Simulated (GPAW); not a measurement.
# Quasiparticle gap of HfSeS (1T multilayer) in GPAW, part 2 of 2

Wanted: ground state, empty states, screening and self-energy for HfSeS (1T multilayer).

GPAW 26.7.0; LDA and many-body steps on it, plane waves. Known limits of the many-body steps: not at the basis limit; no spin-orbit coupling.

So far. Step 4 (Bands along the symmetry lines): The gap is 0.450 eV, as in the run before at this level. Step 5 (Empty states on the mesh, 9×9×1 mesh, 380 bands): On this mesh the gap is 0.470 eV.

## Step 6: Screening and self-energy, 9×9×1 mesh, 172 bands, screening to 48 eV

G0W0 replaces the xc potential by the self-energy, built once from these orbitals. Only a window of levels is corrected, while the sums run over the empty bands that the input names.

This step: G0W0 on LDA, plane waves, PAW.

Contents of run.py:

```python
import json
import numpy as np
from gpaw.mpi import world
from gpaw.response.g0w0 import G0W0

gw = G0W0('full.gpw',
    filename='gw',
    kpts=[0, 9],
    bands=(22, 26),
    ecut=48,
    nbands=172,
    truncation='2D',
    integrate_gamma='sphere',
    q0_correction=True,
    frequencies={'type': 'nonlinear', 'domega0': 0.15, 'omega2': 15.0},
    eta=0.1,
    nblocksmax=True)
gw.calculate()
res = {mode: {k: v for k, v in r.items() if k != 'sigma_eskwn'}
       for mode, r in gw.all_results.items()}

if world.rank == 0:
    with open('result.json', 'w') as f:
        json.dump(res, f, default=lambda x: x.tolist())
```

Started as:

```console
$ mpirun -n 8 gpaw python run.py
```

Numbers of over 12 decimals in the logs are rounded to 6 here.

The log of the run:

```text
Using integrator: PointIntegrator
NonLinearFrequencyDescriptor(from 0.000 to 103.845 eV, 180 points)
Nonperiodic BCs:  [False False  True]
Using integrator: PointIntegrator
NonLinearFrequencyDescriptor(from 0.000 to 103.845 eV, 180 points)
Nonperiodic BCs:  [False False  True]
Applying analytical 2D correction to W:
    Evaluating Gamma point contribution to W on a 23x23x1 grid
  ___  _ _ _
 |   || | | |
 | | || | | |
 |__ ||_____|
 |___|

BZ k-points: Symmetries present (total): 6

  [... matrices ...]
81 k-points: 9 x 9 x 1 Monkhorst-Pack grid
12 k-points in the irreducible part of the Brillouin zone
       k-points in crystal coordinates                weights
   0:     0.00000000    0.00000000    0.00000000          1/81
   1:     0.11111111    0.00000000    0.00000000          6/81
   2:     0.22222222   -0.11111111    0.00000000          6/81
   3:     0.22222222    0.00000000    0.00000000          6/81
   4:     0.33333333   -0.11111111    0.00000000         12/81
   5:     0.33333333    0.00000000    0.00000000          6/81
   6:     0.33333333    0.33333333    0.00000000          2/81
   7:     0.44444444   -0.22222222    0.00000000          6/81
   8:     0.44444444   -0.11111111    0.00000000         12/81
   9:     0.44444444    0.00000000    0.00000000          6/81
          ...
  11:     0.44444444    0.44444444    0.00000000          6/81

Distributing spins, k-points and bands (1 x 2 x 4) over 1 process
Number of blocks: 8

Quasi particle states:
k-points (IBZ indices): [0, 9]
Band range: (22, 26)
  [... matrices ...]
Computational parameters:
Plane wave cut-off: 48 eV
Number of bands: 172
Coulomb cutoff: 2D
Broadening: 0.1 eV

fxc modes: GW
Kernel: RPA
Using full-frequency real axis integration
Summing all q:

Calculating screened Coulomb potential
2D Coulomb truncation
NonLinearFrequencyDescriptor(from 0.000 to 103.845 eV, 180 points)
Removing empty qpoint cache files...

Calculating chi0 body with:
    Ground state adapter containing:
    Number of spins: 1
    Number of kpoints: 81
    Number of irreducible kpoints: 12
    Number of completely occupied states: 24
    Number of partially occupied states: 24
    Occupied states memory: 11.865234375 M / cpu

    Linear response parametrization:
    q_c: [0.0, 0.0, 0.0]
    Number of frequency points: 180
    Planewave cutoff: 48.0
    Number of bands: 172
    Number of planewaves: 167
    Broadening (eta): 0.1
    comm.size: 8
    kncomm.size: 1
    blockcomm.size: 8

    Memory estimate of potentially large arrays:
        chi0_wGG: 9.574928 M / cpu
Integrating chi0 body.

Symmetries of q_c:
    Direct symmetries (Uq -> q): 6
    Indirect symmetries (TUq -> q): 6
In total 12 allowed symmetries.

  [... matrices ...]
12 groups of equivalent kpoints. 85.185185% reduction.

Integral kind: spectral function
Integrating chi0 head and wings.

Symmetries of q_c:
    Direct symmetries (Uq -> q): 6
    Indirect symmetries (TUq -> q): 6
In total 12 allowed symmetries.

  [... matrices ...]
12 groups of equivalent kpoints. 85.185185% reduction.

Integral kind: spectral function wings

Calculating chi0 body with:
    Ground state adapter containing:
    Number of spins: 1
    Number of kpoints: 81
    Number of irreducible kpoints: 12
    Number of completely occupied states: 24
    Number of partially occupied states: 24
[... the further q-points ...]

Results:
f:      Occupation numbers
eps:     KS-eigenvalues [eV]
vxc:     KS vxc [eV]
exx:     Exact exchange [eV]
sigma:   Self-energies [eV]
dsigma:  Self-energy derivatives
Z:       Renormalization factors
qp:      QP-energies [eV]

k-point 0 (0): (0.000, 0.000, 0.000)                GW
band       f     eps     vxc     exx   sigma  dsigma       Z      qp
                                                                   GW
  22   1.000   1.289 -16.357 -17.777   1.621  -0.342   0.745   1.439
  23   1.000   1.289 -16.357 -17.777   1.621  -0.342   0.745   1.439
  24   0.000   2.681 -16.408 -11.100  -3.633  -0.368   0.731   3.905
  25   0.000   2.681 -16.408 -11.100  -3.633  -0.368   0.731   3.905

k-point 1 (9): (0.444, 0.000, 0.000)                GW
band       f     eps     vxc     exx   sigma  dsigma       Z      qp
                                                                   GW
  22   1.000  -0.040 -15.615 -17.770   2.157  -0.376   0.727  -0.039
  23   1.000   0.143 -15.801 -17.889   2.105  -0.368   0.731   0.155
  24   0.000   1.759 -14.912 -10.450  -3.049  -0.350   0.741   2.805
  25   0.000   1.858 -15.110 -10.683  -3.016  -0.351   0.740   2.903
```

Elapsed: 7.5 min, on 8 MPI ranks of Arm Neoverse V1, shared host; peak memory 4.2 GiB.

Numbers from this step:

```
G0W0 gap on the points computed              : 1.366 eV
least direct G0W0 gap on the computed points : 2.466 eV
Z at the valence top                         : 0.7452
Z at the conduction bottom                   : 0.7405
starting gap on the mesh                     : 0.4702 eV
k of the valence top                         : 0, 0, 0
k of the conduction bottom                   : 0.4444, 0, 0
```

The gap on the mesh goes from 0.47 eV to 1.37 eV, a correction of +0.90 eV. The start differs from the 0.45 eV found before because the two sample other k points.

Limits: finite bands, cutoff and mesh; no spin-orbit coupling. v1 is the top filled band, c1 the lowest empty one. Levels before and after the correction, in eV, zero at the valence-band top of each column:

```
           conduction bottom  valence top
Kohn-Sham               0.47         0.00
     G0W0               1.37         0.00
```

```
                    level  energy (eV)
Kohn-Sham         Γ v2-v1        0.000
Kohn-Sham         Γ c1-c2        1.392
Kohn-Sham  (0.444 0 0) v2       -1.329
Kohn-Sham  (0.444 0 0) v1       -1.146
Kohn-Sham  (0.444 0 0) c1        0.470
Kohn-Sham  (0.444 0 0) c2        0.569
     G0W0         Γ v2-v1        0.000
     G0W0         Γ c1-c2        2.466
     G0W0  (0.444 0 0) v2       -1.478
     G0W0  (0.444 0 0) v1       -1.284
     G0W0  (0.444 0 0) c1        1.366
     G0W0  (0.444 0 0) c2        1.464
```

## Step 7: Where the time went

Times are wall times on 8 MPI ranks of Arm Neoverse V1, shared host, good to a factor of about two.

```
                          step     time  share  memory (GiB)
                    relaxation  5.5 min   28 %           2.5
                  ground state     27 s    2 %           1.5
bands along the symmetry lines     38 s    3 %           1.6
      empty states on the mesh  5.4 min   28 %            14
     screening and self-energy  7.5 min   38 %           4.2
```

## Step 8: Summary of results

| Item | Value |
| --- | --- |
| LDA gap | 0.45 eV, indirect |
| G0W0 gap on the mesh | 1.37 eV |
| G0W0 gap over the zone (rigid shift) | 1.35 eV |
| GW settings | 9×9×1 mesh, 172 bands, screening to 48 eV, full frequency, Hilbert transform |
| known limits | not at the basis limit; no spin-orbit coupling |

**Reading.** G0W0 moves the gap on the mesh from 0.47 eV to 1.37 eV (+0.90 eV), with Z of 0.75 and 0.74 at the edges. The mesh misses the band edges by 0.02 eV in all; a rigid shift gives 1.35 eV for the zone. Only 2 of the mesh's irreducible points were corrected, so a valley elsewhere could overtake. Bands and cutoff are finite, so the gap is not at the basis limit. The miss can reach some tenths of an eV and take either sign; the mesh is an error of its own. These stock PAW sets were not made for GW; the filled d or f shell of Hf and Se lies in the frozen core, which bears on start and correction. In the G0W0 run levels were corrected at 2 k points alone, so a gap called «on the mesh» is the least over those, and an edge elsewhere would be missed. The many-body steps are scalar-relativistic: spin-orbit coupling is not in them.

[Paths, hosts, dates, memory and timing lines, banners, echoed tables and standing remarks are left out of the program output.]

[Logs are printed without paths, hosts, clocks, repeated set-up lines and the standing remarks that a program may print on its own settings, such as how far it seeks lower states.]

[Runs of the session that timed out or met a known fault of the program may be left out.]

[Hosts, paths, dates, database ids (printed as entryN), source tags and the programs' standing remarks are cut or masked in the printed files.]
